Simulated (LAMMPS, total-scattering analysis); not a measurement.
# From input file to S(Q): (Li0.24,Cs0.17,Na0.59)F

Aim: a model of (Li0.24,Cs0.17,Na0.59)F on cooling, with the X-ray and neutron patterns it would give.

Method: classical molecular dynamics (LAMMPS) with the embedded-ion method for alkali halides (Zhou, file ffield.eim of the LAMMPS distribution). Composition: Li 11.9, Cs 8.8, Na 29.4, F 50.0 atom %; 800 atoms.

## The run

The step of 2 fs has to resolve the fastest vibration, that of the lightest atoms and stiffest bonds. The random start is relaxed with capped moves and melted at fixed volume, so that it is forgotten as far as a few ps allow. The hottest part of the cooling also runs at fixed volume, because an open network can foam at zero pressure; below that the barostat finds the density.

Contents of in.lmp:

```
# melt and quench of (Li0.24,Cs0.17,Na0.59)F
units metal
atom_style charge
boundary p p p
region box block 0 25.1365 0 25.1365 0 25.1365
create_box 4 box
mass 1 6.9400   # Li
mass 2 132.9055   # Cs
mass 3 22.9898   # Na
mass 4 18.9984   # F
create_atoms 1 random 95 6753 NULL overlap 1.95 maxtry 2000
create_atoms 2 random 70 6760 NULL overlap 1.95 maxtry 2000
create_atoms 3 random 235 6767 NULL overlap 1.95 maxtry 2000
create_atoms 4 random 400 6774 NULL overlap 1.95 maxtry 2000
set type 1 charge 1
set type 2 charge 1
set type 3 charge 1
set type 4 charge -1
pair_style eim
pair_coeff * * Li Cs Na F ffield.eim Li Cs Na F
neigh_modify delay 0 every 1 check yes
thermo_style custom step time temp pe press density
thermo_modify norm yes
timestep 0.002
thermo 100
minimize 1e-4 1e-4 200 2000
reset_timestep 0
velocity all create 1800 6754 mom yes dist gaussian
fix lim all nve/limit 0.05
fix lan all langevin 1800 1800 0.2 6755 zero yes
thermo 500
run 1000 post no
unfix lim
unfix lan
thermo 1333
fix md all nvt temp 1800 1800 0.2
run 4000 post no
unfix md
thermo 500
fix md all nvt temp 1800 1700 0.2
run 1000 post no
unfix md
thermo 100
fix md all npt temp 1700 1600 0.2 iso 0 0 2
run 500 post no
unfix md
thermo 1250
fix md all npt temp 1600 1600 0.2 iso 0 0 2
run 2500 post no
unfix md
print "== production at 1600 K"
dump d all custom 200 s0.traj id type xu yu zu
dump_modify d sort id format float %.3f
thermo 100
fix md all npt temp 1600 1600 0.2 iso 0 0 2
run 4000 post no
unfix md
undump d
[... 1 more blocks of the same form, at 1200 K ...]
thermo 200
fix md all npt temp 1200 1000 0.2 iso 0 0 2
run 1000 post no
unfix md
thermo 1250
fix md all npt temp 1000 1000 0.2 iso 0 0 2
run 2500 post no
unfix md
print "== production at 1000 K"
dump d all custom 200 s2.traj id type xu yu zu
dump_modify d sort id format float %.3f
thermo 100
fix md all npt temp 1000 1000 0.2 iso 0 0 2
run 4000 post no
unfix md
undump d
```

```console
$ lmp -in in.lmp -log none -nocite
```

```text
[a thinned log: between the lines shown up to 5 are left out unmarked, longer gaps are marked]
LAMMPS (22 Jul 2025 - Update 4)
Created orthogonal box = (0 0 0) to (25.1365 25.1365 25.1365)
Created 95 atoms
Created 70 atoms
Created 235 atoms
Created 400 atoms
   Step          Time           Temp          PotEng         Press         Density
         0   0              0              12.480191      4963585.1      2.4010541
       100   0.2            0             -3.0088242     -85980.599      2.4010541
       200   0.4            0             -3.1250784     -92361.983      2.4010541
Loop time of 1.32974 s on 1 MPI rank(s) for 200 steps with 800 atoms
Minimization stats:
  Stopping criterion = max iterations
  Energy initial, next-to-last, final =
  Iterations, force evaluations = 200 251
[... 7 lines left out ...]
      1333   2.666          1841.341      -3.0371814     -39810.695      2.4010541
[... 7 lines left out ...]
      6000   12             1790.7749     -3.1131986     -36427.308      2.4010541
[... 7 lines left out ...]
      6500   13             1601.7694     -3.1961755      3241.2791      2.631632
[... 7 lines left out ...]
== production at 1600 K (one thermo line in eight is kept)
[... 15 lines left out ...]
     15000   30             1203.5978     -3.3265738     -5172.9382      3.0158222
[... 6 lines left out ...]
== production at 1200 K (one thermo line in eight is kept)
   Step          Time           Temp          PotEng         Press         Density
[... 7 lines left out ...]
   Step          Time           Temp          PotEng         Press         Density
[... 11 lines left out ...]
     25000   50             1009.5083     -3.3821885      2184.9203      3.0716249
Loop time of 11.3082 s on 1 MPI rank(s) for 2500 steps with 800 atoms
== production at 1000 K (one thermo line in eight is kept)
   Step          Time           Temp          PotEng         Press         Density
     25000   50             1009.5083     -3.3821885      2184.9203      3.0716249
     25800   51.6           966.14007     -3.3827553     -4843.0159      3.0519512
     26600   53.2           995.14538     -3.3774443     -4596.5251      3.0413134
     27400   54.8           995.42276     -3.3858989      74.112322      3.0681025
     28200   56.4           1034.9549     -3.3832296      7795.0404      3.0814839
     29000   58             1003.5515     -3.3864967      4877.5662      3.0668788
Loop time of 18.4175 s on 1 MPI rank(s) for 4000 steps with 800 atoms
```

Run time: 2.3 min on 1 thread of Arm Neoverse V2, with other jobs on the host, peak memory 0.1 GiB.

## Analysis

The totals are in Faber–Ziman form. Below 4 Å⁻¹ the partials are summed on the cell's own reciprocal vectors (from 0.27 Å⁻¹) and folded with a Gaussian of σ = 0.07 Å⁻¹; above it they are transforms of g(r) out to 11.7 Å, tapered over the last 40 %. X-rays take neutral-atom form factors, neutrons coherent lengths (Li -1.93, Cs 5.42, Na 3.63, F 5.654 fm). Absorption by Li is ignored. G(r) = 4πrρ₀[g(r) − 1] carries the resolution of a Lorch-windowed transform up to 18 Å⁻¹. The patterns are simulated, not measured. The embedded-ion model was fitted to crystals and melts far too high, so its liquids freeze or slow down where the real salt flows. Each stop is averaged over 20 or 21 frames.

| T (K) | state | density (g/cm³) | first clear X-ray maximum (Å⁻¹) | its height (X-ray) | first clear neutron maximum (Å⁻¹) | its height (neutron) | Li–F (Å) | F around Li | Na–F (Å) | held | D over the elements, rough (10⁻⁹ m²/s) |
| --- | --- | --- | --- | --- | --- | --- | --- | --- | --- | --- | --- |
| 1600 | viscous | 2.880 | 2.51 | 1.75 | 2.49 | 1.85 | 2.01 | 4.40 | 2.27 | pressure | 0.22 to 0.36 |
| 1200 | rigid | 3.034 | 2.45 | 1.64 | 2.54 | 1.92 | 2.02 | 4.36 | 2.27 | pressure | - |
| 1000 | rigid | 3.060 | 2.55 | 1.64 | 2.56 | 1.92 | 2.02 | 4.30 | 2.28 | pressure | - |

X-ray S(Q):

```csv
Q (Å⁻¹),1600 K,1200 K,1000 K
0.8,-0.61,-0.72,-0.72
1.1,-0.44,-0.47,-0.48
1.4,-0.12,-0.21,-0.23
1.7,0.27,0.21,0.24
2.0,1.12,0.95,0.99
2.3,1.34,1.50,1.45
2.6,1.53,1.56,1.60
2.9,0.90,1.04,0.86
3.2,0.91,0.77,0.82
3.5,1.03,0.92,0.87
3.8,1.04,1.31,1.07
4.1,1.01,0.94,0.93
4.4,1.06,1.05,1.07
4.7,1.05,1.09,1.10
5.0,0.99,1.00,1.00
5.3,0.96,0.97,0.96
5.6,0.87,0.86,0.85
5.9,0.90,0.85,0.85
6.2,1.08,1.06,1.07
6.5,1.15,1.21,1.22
6.8,1.08,1.11,1.11
7.1,1.02,0.99,0.98
7.4,0.94,0.94,0.94
7.7,0.88,0.88,0.89
8.0,0.89,0.87,0.85
8.3,1.02,1.01,1.02
8.6,1.12,1.15,1.16
8.9,1.07,1.10,1.09
```

At 1000 K the maxima of S(Q), Q in Å⁻¹ (height), are X-ray: 2.55 (1.64), 3.35 (0.93), 3.64 (1.08), 4.57 (1.12); neutron: 2.56 (1.92), 4.37 (1.04), 6.23 (1.17), 8.68 (1.17). Its shells:

```
 pair  first peak (Å)  g there  first minimum (Å)  g there                    neighbours  X-ray weight (f = Z)  neutron weight
 Li–F            2.02      9.7               2.76     0.25    4.3 F per Li, 1.0 Li per F                  0.02           -0.08
 Na–F            2.28      6.6               3.38     0.27    6.0 F per Na, 3.5 Na per F                  0.17            0.35
Li–Li            2.97      3.1               3.54     0.91                           1.6                  0.00            0.00
 Cs–F            3.02      8.0               3.84     0.18    8.8 F per Cs, 1.5 Cs per F                  0.26            0.16
Li–Na            3.05      3.6               3.94     0.71  5.6 Na per Li, 2.3 Li per Na                  0.01           -0.03
  F–F            3.07      2.1               4.14     0.88                           9.7                  0.12            0.47
Na–Na            3.24      3.2               4.12     0.61                           6.0                  0.06            0.07
Li–Cs            3.45      3.7               4.60     0.38  2.3 Cs per Li, 3.1 Li per Cs                  0.02           -0.01
Cs–Na            3.66      3.1               4.84     0.39  8.4 Na per Cs, 2.5 Cs per Na                  0.19            0.06
Cs–Cs            4.08      3.1               5.46     0.29                           3.3                  0.14            0.01
```

Bonded neighbours (only these pairs count: cutoffs Li–F 2.76 Å, Cs–F 3.84 Å, Na–F 3.38 Å): Li: 3 6.3 %, 4 59 %, 5 30 %, 6 4.2 %; Cs: 5 1.4 %, 6 5.0 %, 7 7.9 %, 8 22 %, 9 29 %, 10 29 %, 11 5.4 %; Na: 4 3.1 %, 5 23 %, 6 48 %, 7 23 %, 8 3.5 %; F: 5 9.1 %, 6 72 %, 7 17 %, 8 1.2 %. For Li–F and Na–F g doesn't fall to zero at the cutoff, so those shares hang on where it is put. F–Li–F peak at 92°, F–Cs–F peak at 64° and F–Na–F peak at 80°. These counts come from 4 frames.

The tapered transform alone would put 1.53 at the X-ray maximum of 2.55 Å⁻¹, where the reciprocal vectors give 1.64: a cut in r lowers sharp peaks, which is why the direct sum is used there.

**Reading.** From 1600 to 1000 K the sample goes from a slowly flowing liquid to rigid on the time of the run, and the density goes from 2.880 to 3.060 g/cm³. The first Li–F shell holds 4.3 F at 2.02 Å. The first Na–F shell holds 6.0 F at 2.28 Å. Anions around each cation, with the position of the first peak: Cs 8.8 (Cs–F 3.02 Å, to 3.84 Å), Na 6.0 (Na–F 2.28 Å, to 3.38 Å) and Li 4.3 (Li–F 2.02 Å, to 2.76 Å). The weights that differ most between the probes (X-ray, neutron): F–F 0.12 and 0.47, Na–F 0.17 and 0.35 and Cs–Na 0.19 and 0.06. At 2.56 Å⁻¹ neutrons show a peak (1.92) where X-rays give 1.60: term by term, w(S − 1) with f = Z as a rough X-ray weight: Cs–F +0.47 against +0.78, F–F +0.29 against +0.08 and Cs–Cs -0.02 against -0.21 (neutron against X-ray). That the sample is rigid at 1000 K speaks of this model, density and window of 8.4 ps; the real substance may well flow.

[Logs are printed without paths, hosts, clocks, repeated set-up lines and the standing remarks that a program may print on its own settings, such as how far it seeks lower states.]
